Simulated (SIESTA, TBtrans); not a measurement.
# Transport through 7 layers of MgO(001) between V(100) leads (relaxed at zero bias, lead layers held), part 2 of 2

A study of how the conductance of 7 layers of MgO(001) between V(100) leads (relaxed at zero bias, lead layers held) changes with the level of theory. The current runs along the third cell vector; the first and last atoms are layers of the leads.

SIESTA 5.4.2 and TBtrans 5.4.2; PBE, numerical atomic orbitals (DZP), PseudoDojo norm-conserving files converted to PSML; other levels are named step by step (the session's first sound run).

So far, conductance (G₀): step 5 (transmission at zero bias, case PBE, DZP, periodic) 5.2e-7. Also open channels of the lead: step 5 2.54.

**6. The junction at zero bias, case basis SZP**

This step: PBE, numerical atomic orbitals (SZP), PseudoDojo norm-conserving files converted to PSML; periodic run of the junction (SIESTA 5.4.2).

Changed here: basis SZP. A smaller basis is cheaper as a rule and a larger one more complete; the conductance shows what that is worth. The electrode was run again at this level first.

DEV.fdf

```
SystemLabel DEV
NumberOfAtoms 31
NumberOfSpecies 3
%block ChemicalSpeciesLabel
  1 23 V
  2 8 O
  3 12 Mg
%endblock ChemicalSpeciesLabel
LatticeConstant 1.0 Ang
%block LatticeVectors
  2.990000 0.000000 0.000000
  0.000000 2.990000 0.000000
  0.000000 0.000000 40.940000
%endblock LatticeVectors
AtomicCoordinatesFormat Ang
%block AtomicCoordinatesAndAtomicSpecies
  0.000000 0.000000 0.747500 1
  1.495000 1.495000 2.242500 1
  0.000000 0.000000 3.737500 1
  1.495000 1.495000 5.232500 1
  0.000000 0.000000 6.727500 1
  1.495000 1.495000 8.222500 1
  -0.000000 -0.000000 9.785179 1
  1.495000 1.495000 11.115066 1
  1.495000 1.495000 13.325328 2
  -0.000000 0.000000 13.294927 3
  -0.000000 -0.000000 15.466291 2
  1.495000 1.495000 15.469417 3
  1.495000 1.495000 17.602317 2
  0.000000 -0.000000 17.609609 3
  -0.000000 0.000000 19.721292 2
  1.495000 1.495000 19.718399 3
  1.495000 1.495000 21.842904 2
  -0.000000 -0.000000 21.841531 3
  -0.000000 0.000000 23.980469 2
  1.495000 1.495000 23.981231 3
  1.495000 1.495000 26.118819 2
  0.000000 -0.000000 26.161495 3
  1.495000 1.495000 28.321329 1
  0.000000 0.000000 29.645700 1
  1.495000 1.495000 31.184897 1
  0.000000 0.000000 32.717500 1
  1.495000 1.495000 34.212500 1
  0.000000 0.000000 35.707500 1
  1.495000 1.495000 37.202500 1
  0.000000 0.000000 38.697500 1
  1.495000 1.495000 40.192500 1
%endblock AtomicCoordinatesAndAtomicSpecies
XC.Functional GGA
XC.Authors PBE
PAO.BasisSize SZP
PAO.EnergyShift 0.01 Ry
PAO.SplitNorm 0.15
Mesh.Cutoff 300 Ry
ElectronicTemperature 300 K
Spin non-polarized
MaxSCFIterations 200
SCF.MustConverge true
SCF.DM.Tolerance 0.0001
SCF.H.Tolerance 0.001 eV
SCF.Mixer.Method Pulay
SCF.Mixer.Weight 0.05
SCF.Mixer.History 10
WriteMullikenPop 1
%block kgrid.MonkhorstPack
  10 0 0 0.0
  0 10 0 0.0
  0 0 2 0.0
%endblock kgrid.MonkhorstPack
%block TS.Elecs
  Left
  Right
%endblock TS.Elecs
%block TS.Elec.Left
  HS ELEC.TSHS
  DM-init bulk
  chemical-potential Left
  semi-inf-direction -A3
  electrode-position 1
  bulk true
  Eta 0.0001 eV
  Out-of-core true
  tbt.Out-of-core false
%endblock TS.Elec.Left
%block TS.Elec.Right
  HS ELEC.TSHS
  DM-init bulk
  chemical-potential Right
  semi-inf-direction +A3
  electrode-position end -1
  bulk true
  Eta 0.0001 eV
  Out-of-core true
  tbt.Out-of-core false
%endblock TS.Elec.Right
%block TS.ChemPots
  Left
  Right
%endblock TS.ChemPots
%block TS.ChemPot.Left
  mu V/2
  contour.eq
    begin
      C-Left
      T-Left
    end
%endblock TS.ChemPot.Left
%block TS.Contour.C-Left
  part circle
  from -100.0 eV + V/2 to -10 kT + V/2
  points 40
  method g-legendre
%endblock TS.Contour.C-Left
%block TS.Contour.T-Left
  part tail
  from prev to inf
  points 10
  method g-fermi
%endblock TS.Contour.T-Left
%block TS.ChemPot.Right
  mu -V/2
  contour.eq
    begin
      C-Right
      T-Right
    end
%endblock TS.ChemPot.Right
%block TS.Contour.C-Right
  part circle
  from -100.0 eV - V/2 to -10 kT - V/2
  points 40
  method g-legendre
%endblock TS.Contour.C-Right
%block TS.Contour.T-Right
  part tail
  from prev to inf
  points 10
  method g-fermi
%endblock TS.Contour.T-Right
TS.Elecs.Neglect.Principal true
TS.Contours.Eq.Pole 2.5 eV
%block TS.Contours.nEq
  neq
%endblock TS.Contours.nEq
%block TS.Contour.nEq.neq
  part line
  from -|V|/2 - 5 kT to |V|/2 + 5 kT
  delta 0.02 eV
  method mid-rule
%endblock TS.Contour.nEq.neq
Diag.ParallelOverK true
SaveElectrostaticPotential true
DM.UseSaveDM true
SolutionMethod diagon
TS.HS.Save true
```

The run is started by

```console
OMP_NUM_THREADS=1 mpirun -n 4 siesta DEV.fdf > szp.scf0.out
```

Elapsed: 3.7 min, on 4 MPI ranks of Arm Neoverse V1, shared host; peak memory 1.1 GiB.

This step gave:

```
free energy  : -48597.2077 eV
Fermi energy : -4.915 eV
orbitals     : 340
lead step    : 0.01745 eV
```

Counted from each run's Fermi level, the end layer's on-site energies lie 0.017 eV from those of the bulk electrode, a small step on average. The largest force on an atom between the electrode layers is 0.56 eV/Å.

**7. T(E) at 0 V, case basis SZP**

This step: PBE, numerical atomic orbitals (SZP), PseudoDojo norm-conserving files converted to PSML; Hamiltonian of the periodic cell between leads' self-energies (TBtrans 5.4.2).

TBT.fdf

```
TS.Voltage 0 eV
TBT.HS DEV.TSHS
%block TBT.k
  18 0 0 0.0
  0 18 0 0.0
  0 0 1 0.0
%endblock TBT.k
%block TBT.Contour.line
  from -1.02 eV to 1.02 eV
  delta 0.04 eV
  method mid-rule
%endblock TBT.Contour.line
TBT.T.Bulk true
TBT.DOS.Gf true
TBT.T.Eig 0
TBT.Elecs.Eta 0.0001 eV
%include DEV.fdf
```

The run is started by

```console
OMP_NUM_THREADS=1 mpirun -n 4 tbtrans TBT.fdf > szp.tbt0.out
```

Run time: 1.8 min. Hardware: 4 MPI ranks; peak memory 0.2 GiB.

Numbers from this step:

- transmission at the Fermi level: 6.15e-7
- open channels of the lead: 2.562
- conductance: 1.15e-6 G₀
- conductance per area: 9.99e8 S/m²

One spin. Transmission against energy, zero at the Fermi level:

```tsv
energy (eV)	transmission
-1.000	2.3e-6
-0.960	2.9e-6
-0.880	4.5e-6
-0.840	1.3e-6
-0.800	1.7e-6
-0.720	2.0e-6
-0.680	1.9e-6
-0.640	1.6e-6
-0.560	1.3e-6
-0.520	8.2e-7
-0.440	7.7e-7
-0.400	8.8e-7
-0.360	1.3e-6
-0.280	1.9e-6
-0.240	2.2e-6
-0.200	1.5e-6
-0.120	1.1e-5
-0.080	3.1e-6
-0.040	1.2e-6
0.000	6.2e-7
0.040	6.2e-7
0.080	9.2e-7
0.120	4.2e-6
0.200	4.8e-6
0.240	1.5e-5
0.280	1.8e-5
0.360	9.7e-6
0.400	1.0e-5
0.440	1.4e-5
0.520	5.9e-6
0.560	1.5e-5
0.640	2.2e-4
0.680	0.00132
0.720	0.0110
0.800	0.00289
0.840	0.00223
0.880	0.00311
0.960	0.00784
1.000	0.0159
```

The conductance is 1.2e-6 G0, 2.2 times that of the case PBE, DZP, periodic. That is a thermal mean; T at the Fermi level itself gives 6.2e-7 G0, and T(E) is not smooth near it. Per area that is a resistance of 1001 Ω µm².

**8. Levels compared**

This step: transmission of one junction over levels of basis, functional and code, with cost (SIESTA post-processed).

The levels are set side by side. They share one geometry, unless a row names other leads, so they differ by the settings that each row names.

Times from shared hosts. Ladder, by row:

```tsv
level	program	T at E_F, sum over listed spins	conductance (G0)	r.m.s. of T(E) from the first row	core-minutes, all zero-bias steps
PBE, DZP, periodic	TBtrans	2.20e-7	5.22e-7	0	55.81
basis SZP	TBtrans	6.15e-7	1.15e-6	0.002649	23.31
```

1e-10 stands for smaller values and for energies where a level's lead has no channel. The transmission by energy, zero at the Fermi level:

```tsv
energy (eV)	PBE, DZP, periodic	basis SZP
-1.000	4.3e-7	2.3e-6
-0.960	5.9e-7	2.9e-6
-0.880	4.6e-7	4.5e-6
-0.840	3.1e-7	1.3e-6
-0.800	4.0e-7	1.7e-6
-0.720	2.2e-7	2.0e-6
-0.680	1.9e-7	1.9e-6
-0.640	1.8e-7	1.6e-6
-0.560	1.6e-7	1.3e-6
-0.520	1.6e-7	8.2e-7
-0.440	1.8e-7	7.7e-7
-0.400	1.5e-7	8.8e-7
-0.360	1.7e-7	1.3e-6
-0.280	2.7e-7	1.9e-6
-0.240	1.9e-7	2.2e-6
-0.200	2.1e-7	1.5e-6
-0.120	2.2e-7	1.1e-5
-0.080	2.0e-7	3.1e-6
-0.040	2.0e-7	1.2e-6
0.000	2.2e-7	6.2e-7
0.040	1.0e-6	6.2e-7
0.080	5.6e-7	9.2e-7
0.120	5.8e-7	4.2e-6
0.200	1.3e-6	4.8e-6
0.240	0.00249	1.5e-5
0.280	4.0e-5	1.8e-5
0.360	1.4e-5	9.7e-6
0.400	5.7e-6	1.0e-5
0.440	2.4e-7	1.4e-5
0.520	8.9e-7	5.9e-6
0.560	2.0e-6	1.5e-5
0.640	1.0e-5	2.2e-4
0.680	2.5e-5	0.00132
0.720	5.8e-5	0.0110
0.800	0.00965	0.00289
0.840	0.00496	0.00223
0.880	0.00603	0.00311
0.920	0.0130	0.00457
0.960	0.0120	0.00784
1.000	0.00888	0.0159
```

**9. Summary of results**

```yaml
conductance_pbe_dzp_periodic: 5.2e-7 G₀
conductance_basis_szp: 1.2e-6 G₀
largest_force_component_left_on_a_free_atom_in_the_relaxation_shown_at_its_settings: 0.0969 eV/Å
```

The conductance is 5.2e-7 G0 by PBE, DZP, periodic and spans 5.2e-7 (PBE, DZP, periodic) to 1.2e-6 G0 (basis SZP) over the 2 levels of the ladder counted here; side tests aren't counted. So the choice decides the result. In the case PBE, DZP, periodic the junction passes 2.1e-5 % of what the lead's channels allow, which is tunnelling. A band edge or a sharp feature lies within a few thermal energies of the Fermi level, so the conductance differs from T(E_F), and it and the thermopower move with small shifts of the levels. Among rungs that give a conductance the cost spans 23 to 56 core-minutes on shared hosts, where costs within about 30 % count as alike and the number of cycles enters too; no other level comes within 10 % of the conductance by PBE, DZP, periodic. In the case PBE, DZP, periodic T(E) doesn't run one way near the Fermi level; it lies from 2.0e-7 to 1.0e-6 within 0.08 eV. The transverse mesh and the energy step were not refined, so the conductance is not shown to be converged. The join to the bulk electrodes is poor in 1 of the transmission runs shown, as the density of states beside them shows, so differences of a few per cent between cases aren't significant. The barrier is strained to the lead's lattice, with one termination and registry; semilocal functionals give it too small a gap. Of the session's 8 records, 1 is not shown: repeated electrode runs and relaxations, cycles of the same form as earlier ones, some side tests of settings, or summaries that rest on unsound runs.

[Logs are printed without paths, hosts, clocks, repeated set-up lines and the standing remarks that a program may print on its own settings, such as how far it seeks lower states.]

[Hosts, paths, dates, database ids (printed as entryN), source tags and the programs' standing remarks are cut or masked in the printed files.]
